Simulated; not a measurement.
# SnGe (model cell, started as rocksalt type): a soft mode frozen in, part 2 of 3

Wanted: the energy along a soft mode of SnGe (model cell, started as rocksalt type) and the structure at the end.

DFT PBEsol, scalar-relativistic, plane waves, PAW; PAW set soft_1.

So far, highest frequency on the path or at a solved wavevector (cm⁻¹): step 2 (the dispersion) 159. Also lowest frequency on the path (cm⁻¹): step 2 -18.6.

The structure was built from a prototype and need not be the compound's stable phase.

### 4. The mode frozen in, largest atomic shift 0.14 Å

The atoms are moved along the unstable eigenvector, the largest shift by 0.14 Å, with the cell fixed.

input.yaml reads:

```yaml
crystal:
  lattice:
    - [0.0, -2.8520754066, -2.8520754066]
    - [0.0, 2.8520754066, -2.8520754066]
    - [5.7041508132, 0.0, 0.0]
  atoms:
    - { symbol: Ge, position: [0.4754564694, 0.4754564694, 0.5] }
    - { symbol: Ge, position: [0.0245435306, 0.0245435306, 0.0] }
    - { symbol: Sn, position: [0.5239412277, 0.5239412277, 0.0] }
    - { symbol: Sn, position: [-0.0239412277, -0.0239412277, 0.5] }
kpoints:
  mp_grid: { grid: [10, 10, 8] }
hamiltonian:
  xc: pbesol
  pseudopotentials: { kind: paw, paw: { folder: soft_1 }, xc_functional: pbe }
scf:
  occupations: { method: methfessel_paxton, width: 0.2 }
output:
  forces: true
  stress: true
  eigenvalues: true
```

Command:

```sh
dft run input.yaml --threads 4 --pin off --max-ram 10240MiB --backend cpu --events-out ev --progress --plain --runs-dir out
```

Numbers of over 12 decimals in the logs are rounded to 6 here.

Output:

```text
[...]
Crystal: 4 atoms, lattice volume = 92.799 Å³
Basis set: ecut = 420 eV, 1827 PW (Γ), exchange–correlation on 54×54×80 points (8 copies of the dense FFT grid, shifted against one another)
Bands: 34, of which v1, the nominal top of the filled ones, is band 28 counted from 1 (27 counted from 0)
Symmetry: 8 space group operations
[...]
k-points: 155 of 800
[...]
k-point 0: bands = [... 24 lower, 7.9212, 8.0386, 9.9834, 10.5287, 10.6192, 10.7298, 13.4808, 16.5773, ... 2 higher]
  k-point 1: bands = [... 24 lower, 7.9862, 8.1066, 9.1940, 10.3854, 10.4514, 11.6797, 13.5201, 15.5855, ... 2 higher]
  k-point 2: bands = [... 24 lower, 8.0922, 8.3072, 8.3719, 10.0139, 10.0315, 13.0196, 13.6642, 13.8061, ... 2 higher]
  k-point 154: bands = [... 24 lower, 6.1934, 6.1934, 6.2440, 6.2440, 12.8945, 12.8945, 13.3062, 13.3062, ... 2 higher]
[key lines of the parts left out:]
SCF converged after 8 iterations
Free energy (F): -20406.208699 eV
Fermi energy:    10.429998 eV
P = ⅓ Tr σ = -0.0810 GPa (-0.810 kbar)
```

Run time: 5.9 s. Hardware: 4 threads of Arm Neoverse V2, shared host; peak memory 0.62 GiB; 23 s of CPU time.

This step gave:

- pressure: -0.08104 GPa
- energy from the undistorted cell: -0.296 meV/atom

The energy, extrapolated to zero smearing, is -0.30 meV/atom against the undistorted cell.

The run ends at a pressure of -0.08 GPa, with forces up to 0.0059 eV/Å.

### 5. Energy along the mode, all amplitudes (two of the runs are shown above)

An imaginary frequency means negative curvature, so the energy should fall and then rise again as anharmonic terms take over.

This step gave:

```
depth at the lowest point sampled  : 0.296 meV/atom
largest atomic shift at that point : 0.14 Å
```

Energy from the parent against largest atomic shift:

| largest atomic shift (Å) | energy from the parent (meV/atom) |
| --- | --- |
| 0.000 | 0 |
| 0.040 | -0.034 |
| 0.080 | -0.129 |
| 0.140 | -0.296 |
| 0.220 | -0.135 |
| 0.320 | 1.39 |
| 0.450 | 6.65 |

Displacement at unit largest shift by atom:

| atom | x (Å) | y (Å) | z (Å) | size |
| --- | --- | --- | --- | --- |
| Ge1 | 0.00 | 0.00 | 1.00 | 1.00 |
| Ge2 | 0.00 | 0.00 | -1.00 | 1.00 |
| Sn3 | 0.00 | 0.00 | -0.97 | 0.97 |
| Sn4 | 0.00 | 0.00 | 0.97 | 0.97 |

The lowest of the steps tried is at 0.14 Å, 0.296 meV/atom below the parent; the bottom of the well need not coincide with a step.

### 6. Relaxing from the distorted cell

Starting from the lowest point found, all atoms and the cell are let go, so that strain and other modes of the same symmetry can join in.

input.yaml: that of step 4 with these lines changed.

```diff
@@ -21 +21,6 @@
   eigenvalues: true
+relax:
+  adjacent_minimum: "off"
+  f_tol: 0.002
+  max_steps: 120
+  cell: { stress_tol: 0.03 }
```

Output:

```text
[...]
Crystal: 4 atoms, lattice volume = 92.799 Å³
Basis set: ecut = 420 eV, 1827 PW (Γ), exchange–correlation on 54×54×80 points (8 copies of the dense FFT grid, shifted against one another)
Bands: 34, of which v1, the nominal top of the filled ones, is band 28 counted from 1 (27 counted from 0)
Symmetry: 8 space group operations
[...]
k-points: 155 of 800
[...]
SCF iter   1: F=—  HF=-20406.252672 eV  |F-HF|=—  |Δ(HF+E_count)|=         —  Δρ=1.70e-2  dr2=2.46e-1  ethr=3.10e-3  ⟨swp⟩=5.9  Hψ=21047  notcnv=0
[...]
SCF iter   8: F=-20406.208699 eV  HF=-20406.208699 eV  |F-HF|=1.38e-8  |Δ(HF+E_count)|=   8.52e-8  S|Δr|=    0.00e0  Δρ=4.00e-6  dr2=1.65e-8  ethr=1.79e-10  ⟨swp⟩=9.0  Hψ=25332  notcnv=0
SCF 1 converged in 8 iterations: F = -20406.208699 eV  dr2 = 1.65e-8
[...]
relax step   1: F+E_penalty+E_count = -20406.20869854 eV  Δ(F+E_penalty+E_count) = +0.000e0 eV  max|allowed force component| = 5.882e-3 eV/Å  Δτ_max = 0.0000 Å  P = -0.081 GPa  Ω = 92.799 Å³  (8 SCF iters, dr2 threshold 1.00e-7 eV, accepted)
Crystal: 4 atoms, lattice volume = 92.531 Å³
Basis set: ecut = 420 eV, 1843 PW (Γ), exchange–correlation on 54×54×80 points (8 copies of the dense FFT grid, shifted against one another)
[...]
SCF iter   1: F=—  HF=-20406.210369 eV  |F-HF|=—  |Δ(HF+E_count)|=         —  Δρ=5.40e-4  dr2=2.92e-4  ethr=2.73e-7  ⟨swp⟩=3.0  Hψ=27965  notcnv=0
eigensolver tolerance schedule calibrated: the retry pair's looser diagonalisation under-reported the residual by θ = 0.48 (0.12/decade); ethr = c·dr2/N_el runs at the constant in force after the calibration composes with the one it found (an armed cap, an earlier calibration), c = 7.2e-2
[...]
SCF iter   2: F=—  HF=-20406.210324 eV  |F-HF|=—  |Δ(HF+E_count)|=   4.60e-5  S|Δr|=    0.00e0  Δρ=3.38e-4  dr2=1.24e-4  ethr=2.73e-7  ⟨swp⟩=1.0  Hψ=5270  notcnv=0
[...]
SCF iter   4: F=-20406.210284 eV  HF=-20406.210284 eV  |F-HF|=2.58e-7  |Δ(HF+E_count)|=   3.37e-7  S|Δr|=    0.00e0  Δρ=1.35e-5  dr2=1.61e-7  ethr=5.17e-10  ⟨swp⟩=7.1  Hψ=25252  notcnv=0
SCF 2 converged in 4 iterations: F = -20406.210284 eV  dr2 = 1.61e-7
relax step   2: F+E_penalty+E_count = -20406.21028368 eV  Δ(F+E_penalty+E_count) = -1.585e-3 eV  max|allowed force component| = 1.075e-2 eV/Å  Δτ_max = 0.0085 Å  P = +0.099 GPa  Ω = 92.531 Å³  energy of the carried Pulay correction = +2.759e-5 eV  (4 SCF iters, dr2 threshold 4.00e-7 eV, accepted)
Crystal: 4 atoms, lattice volume = 92.550 Å³
[...]
SCF iter   7: F=-20406.211826 eV  HF=-20406.211826 eV  |F-HF|=5.51e-9  |Δ(HF+E_count)|=   2.19e-8  S|Δr|=    0.00e0  Δρ=2.84e-6  dr2=1.13e-8  ethr=1.12e-10  ⟨swp⟩=5.0  Hψ=16817  notcnv=0
SCF 3 converged in 7 iterations: F = -20406.211826 eV  dr2 = 1.13e-8
relax step   3: F+E_penalty+E_count = -20406.21182605 eV  Δ(F+E_penalty+E_count) = -1.542e-3 eV  max|allowed force component| = 1.284e-2 eV/Å  Δτ_max = 0.0416 Å  P = +0.015 GPa  Ω = 92.550 Å³  energy of the carried Pulay correction = +2.563e-5 eV  (7 SCF iters, dr2 threshold 6.28e-8 eV, accepted)
[... from here on, the SCF cycles and remarks between the steps are left out ...]
relax step   4: F+E_penalty+E_count = -20406.22934546 eV  Δ(F+E_penalty+E_count) = -1.752e-2 eV  max|allowed force component| = 4.660e-2 eV/Å  Δτ_max = 0.1957 Å  P = -0.184 GPa  Ω = 91.969 Å³  energy of the carried Pulay correction = +8.575e-5 eV  (8 SCF iters, dr2 threshold 1.03e-8 eV, accepted)
relax step   5: F+E_penalty+E_count = -20406.25414830 eV  Δ(F+E_penalty+E_count) = -2.480e-2 eV  max|allowed force component| = 1.247e-1 eV/Å  Δτ_max = 0.1950 Å  P = -0.458 GPa  Ω = 91.268 Å³  energy of the carried Pulay correction = +1.587e-4 eV  (7 SCF iters, dr2 threshold 4.00e-7 eV, accepted)
relax step   6: F+E_penalty+E_count = -20406.25811877 eV  Δ(F+E_penalty+E_count) = -3.970e-3 eV  max|allowed force component| = 1.939e-1 eV/Å  Δτ_max = 0.1907 Å  P = +1.013 GPa  Ω = 88.888 Å³  energy of the carried Pulay correction = +4.107e-4 eV  (7 SCF iters, dr2 threshold 4.00e-7 eV, accepted)
relax step   7: F+E_penalty+E_count = -20406.27549325 eV  Δ(F+E_penalty+E_count) = -1.737e-2 eV  max|allowed force component| = 8.082e-2 eV/Å  Δτ_max = 0.1213 Å  P = +0.109 GPa  Ω = 90.301 Å³  energy of the carried Pulay correction = +2.603e-4 eV  (6 SCF iters, dr2 threshold 4.00e-7 eV, accepted)
relax step   8: F+E_penalty+E_count = -20406.27968257 eV  Δ(F+E_penalty+E_count) = -4.189e-3 eV  max|allowed force component| = 1.594e-2 eV/Å  Δτ_max = 0.0693 Å  P = -0.306 GPa  Ω = 90.779 Å³  energy of the carried Pulay correction = +2.099e-4 eV  (6 SCF iters, dr2 threshold 4.00e-7 eV, accepted)
relax step   9: F+E_penalty+E_count = -20406.28047840 eV  Δ(F+E_penalty+E_count) = -7.958e-4 eV  max|allowed force component| = 1.784e-3 eV/Å  Δτ_max = 0.0237 Å  P = +0.033 GPa  Ω = 90.323 Å³  energy of the carried Pulay correction = +2.580e-4 eV  (5 SCF iters, dr2 threshold 4.00e-7 eV, accepted)
relax step  10: F+E_penalty+E_count = -20406.28054740 eV  Δ(F+E_penalty+E_count) = -6.900e-5 eV  max|allowed force component| = 1.286e-3 eV/Å  Δτ_max = 0.0109 Å  P = -0.004 GPa  Ω = 90.349 Å³  energy of the carried Pulay correction = +2.552e-4 eV  (6 SCF iters, dr2 threshold 1.51e-8 eV, accepted)
Basis set: ecut = 420 eV, 1755 PW (Γ), exchange–correlation on 60×60×72 points (8 copies of the dense FFT grid, shifted against one another)
[...]
SCF iter   6: F=-20406.280639 eV  HF=-20406.280639 eV  |F-HF|=7.28e-12  |Δ(HF+E_count)|=  4.73e-11  S|Δr|=    0.00e0  Δρ=1.12e-7  dr2=5.97e-12  ethr=1.00e-12  ⟨swp⟩=6.1  Hψ=23045  notcnv=0
SCF 11 converged in 6 iterations: F = -20406.280639 eV  dr2 = 5.97e-12
relax step  11: F+E_penalty+E_count = -20406.28063877 eV  Δ(F+E_penalty+E_count) = -9.137e-5 eV  max|allowed force component| = 1.040e-3 eV/Å  Δτ_max = 0.0000 Å  P = -0.002 GPa  Ω = 90.349 Å³  stress off target by 1.92e-2 GPa  SCF on the basis re-selected at this cell (its energy is not comparable with the rows above)  (6 SCF iters)
basis re-selected at this cell: Δ(F+E_penalty+E_count) = -9.137e-5 eV, ΔP = +0.002 GPa vs the last step (what re-selecting the basis moved, of the pressure what is left beyond the Pulay correction that the steps carried, after the strain that the cell walked since its last selection, with what the two solves' SCF thresholds leave and, on support functions, any second-order correction that the steps lacked; it is no measure of the basis error at this ecutwfc). The dense FFT grid was sized anew with the basis: this SCF ran on 30×30×36 points, the steps before it on 27×27×40, so part of this shift can come from that change (see relax.cell in the input reference). [rest of the remark cut]
SCF converged after 6 iterations
[...]
Free energy (F): -20406.280639 eV
[...]
Internal energy: -20406.282086 eV  (E = F + TS)
E sigma→0 (E₀):  -20406.281001 eV
Entropy (-TS):   0.001447 eV (0.362 meV/atom)
Fermi energy:    10.935165 eV
[...]
--- Forces (eV/Å), atoms counted from 1 ---
  atom   1  Ge     0.00000000     0.00000000     0.00103971
  atom   2  Ge     0.00000000     0.00000000    -0.00103971
  atom   3  Sn     0.00000000     0.00000000     0.00090431
  atom   4  Sn     0.00000000     0.00000000    -0.00090431
  max |Σ_I F_I| component: 4.34e-19 eV/Å
--- Stress (GPa, compression-positive) ---
       -0.016117       0.000000       0.000000
        0.000000       0.019207       0.000000
        0.000000       0.000000      -0.009394
  P = ⅓ Tr σ = -0.0021 GPa (-0.021 kbar)
--- Band table (eV; the first three rows and the last of 155) ---
  k-point 0: bands = [... 24 lower, 6.5142, 8.9250, 9.0289, 11.6071, 11.7207, 13.0584, 13.3082, 14.7785, ... 2 higher]
  k-point 1: bands = [... 24 lower, 6.7032, 8.9528, 9.0498, 10.8864, 11.0148, 13.8494, 14.1476, 14.9392, ... 2 higher]
  k-point 2: bands = [... 24 lower, 8.0186, 9.0244, 9.1007, 9.8781, 10.0093, 14.7104, 14.7398, 14.7544, ... 2 higher]
  k-point 154: bands = [... 24 lower, 5.9352, 5.9352, 6.8430, 6.8430, 14.0628, 14.0628, 15.4600, 15.4600, ... 2 higher]
--- Relaxed structure (10 steps of the walk, 10 accepted, 1 SCFs on fresh bases) ---
  F+E_penalty+E_count = -20406.28063877 eV   max|allowed force component| = 1.040e-3 eV/Å   (the final SCF, on the basis selected at the relaxed cell)
  cell:  # Å, volume = 90.3491 Å³
    - [0.0, -2.823682, -3.045321]
    - [0.0, 2.823682, -3.045321]
    - [5.253454, 0.0, 0.0]
  atoms:
    - { symbol: Ge, position: [0.363200, 0.363200, 0.5] }
    - { symbol: Ge, position: [0.136800, 0.136800, 0.0] }
    - { symbol: Sn, position: [0.606889, 0.606889, 0.0] }
    - { symbol: Sn, position: [-0.106889, -0.106889, 0.5] }
```

Run time: 66 s. Hardware: 4 threads; peak memory 0.67 GiB.

The steps of the relaxation:

| step | energy less that of the first step (eV) | largest force component (eV/Å) | pressure (GPa) | volume (Å³) |
| --- | --- | --- | --- | --- |
| 1 | 0.0000 | 0.0059 | -0.08 | 92.80 |
| 2 | -0.0016 | 0.0108 | 0.10 | 92.53 |
| 3 | -0.0031 | 0.0128 | 0.01 | 92.55 |
| 4 | -0.0206 | 0.0466 | -0.18 | 91.97 |
| 5 | -0.0454 | 0.1247 | -0.46 | 91.27 |
| 6 | -0.0494 | 0.1939 | 1.01 | 88.89 |
| 7 | -0.0668 | 0.0808 | 0.11 | 90.30 |
| 8 | -0.0710 | 0.0159 | -0.31 | 90.78 |
| 9 | -0.0718 | 0.0018 | 0.03 | 90.32 |
| 10 | -0.0718 | 0.0013 | 0.00 | 90.35 |
| 11* | -0.0719 | 0.0010 | 0.00 | 90.35 |

Relaxation steps marked * repeat the geometry before them on a plane-wave basis chosen anew for their cell, so energy and pressure can jump there.

The run keeps the 8 symmetry operations that it works with, so distortions that break them were not tested.

| conventional cell, symmetrised | before | after | change |
| --- | --- | --- | --- |
| a (Å) | 5.704 | 5.647 | -1.0 % |
| b (Å) | 5.704 | 6.091 | +6.8 % |
| c (Å) | 5.704 | 5.253 | -7.9 % |
| volume (Å³/atom) | 23.20 | 22.59 | -2.6 % |

The atoms that moved most (Å, as changes of fractional coordinates times the final cell):

| atom | dx | dy | dz | length |
| --- | --- | --- | --- | --- |
| Ge1 | 0.000 | 0.000 | 0.684 | 0.684 |
| Ge2 | 0.000 | 0.000 | -0.684 | 0.684 |
| Sn4 | 0.000 | 0.000 | 0.505 | 0.505 |
| Sn3 | 0.000 | 0.000 | -0.505 | 0.505 |

Numbers from this step:

- pressure: -0.002101 GPa
- volume per atom: 22.59 Å³

The distorted start has space group Cmcm; the relaxation ends in Cmcm.

### 7. The new phase in its own primitive cell

The relaxed structure is symmetrised, reduced to its primitive cell and relaxed tightly, as its phonons need.

input.yaml, the sections that differ from step 6:

```yaml
crystal:
  lattice:
    - [2.8236822977, -3.0453207266, 0.0]
    - [2.8236822977, 3.0453207266, 0.0]
    - [0.0, 0.0, 5.2534543736]
  atoms:
    - { symbol: Ge, position: [0.3867996263, 0.6132003737, 0.25] }
    - { symbol: Ge, position: [0.6132003737, 0.3867996263, 0.75] }
    - { symbol: Sn, position: [0.1431107585, 0.8568892415, 0.75] }
    - { symbol: Sn, position: [0.8568892415, 0.1431107585, 0.25] }
relax:
  adjacent_minimum: "off"
  f_tol: 0.001
  max_steps: 60
  cell: { stress_tol: 0.01 }
# kpoints, hamiltonian, scf, output: as in step 6
```

Output:

```text
[...]
Crystal: 4 atoms, lattice volume = 90.349 Å³
Basis set: ecut = 420 eV, 1755 PW (Γ), exchange–correlation on 60×60×72 points (8 copies of the dense FFT grid, shifted against one another)
Bands: 34, of which v1, the nominal top of the filled ones, is band 28 counted from 1 (27 counted from 0)
Symmetry: 8 space group operations
[...]
k-points: 155 of 800
[...]
--- Relaxed structure (2 steps of the walk, 2 accepted, 1 SCFs on fresh bases) ---
[...]
cell:  # Å, volume = 90.3434 Å³
    - [2.824102, -3.045203, 0.0]
    - [2.824102, 3.045203, 0.0]
    - [0.0, 0.0, 5.252543]
  atoms:
    - { symbol: Ge, position: [0.386833, 0.613167, 0.25] }
    - { symbol: Ge, position: [0.613167, 0.386833, 0.75] }
    - { symbol: Sn, position: [0.143127, 0.856873, 0.75] }
    - { symbol: Sn, position: [0.856873, 0.143127, 0.25] }
[key lines of the parts left out:]
SCF converged after 6 iterations
Free energy (F): -20406.280640 eV
Fermi energy:    10.935929 eV
P = ⅓ Tr σ = 0.0028 GPa (0.028 kbar)
```

Elapsed: 17 s, on 4 threads; peak memory 0.66 GiB; 64 s of CPU time.

Little changed from the start: no atom moved by 0.005 Å and no cell edge by 0.1 %.

This step gave:

| Property | Result |
| --- | --- |
| pressure | 0.002821 GPa |

The largest force component left is 0.24 meV/Å and the pressure is 0.003 GPa, within the tolerances set. The cell now holds 22.59 Å³/atom.

(Part 2 of 3 ends here.)

[Logs are printed without paths, hosts, clocks, repeated set-up lines and the standing remarks that a program may print on its own settings, such as how far it seeks lower states.]

[Hosts, paths, dates, database ids (printed as entryN), source tags and the programs' standing remarks are cut or masked in the printed files.]
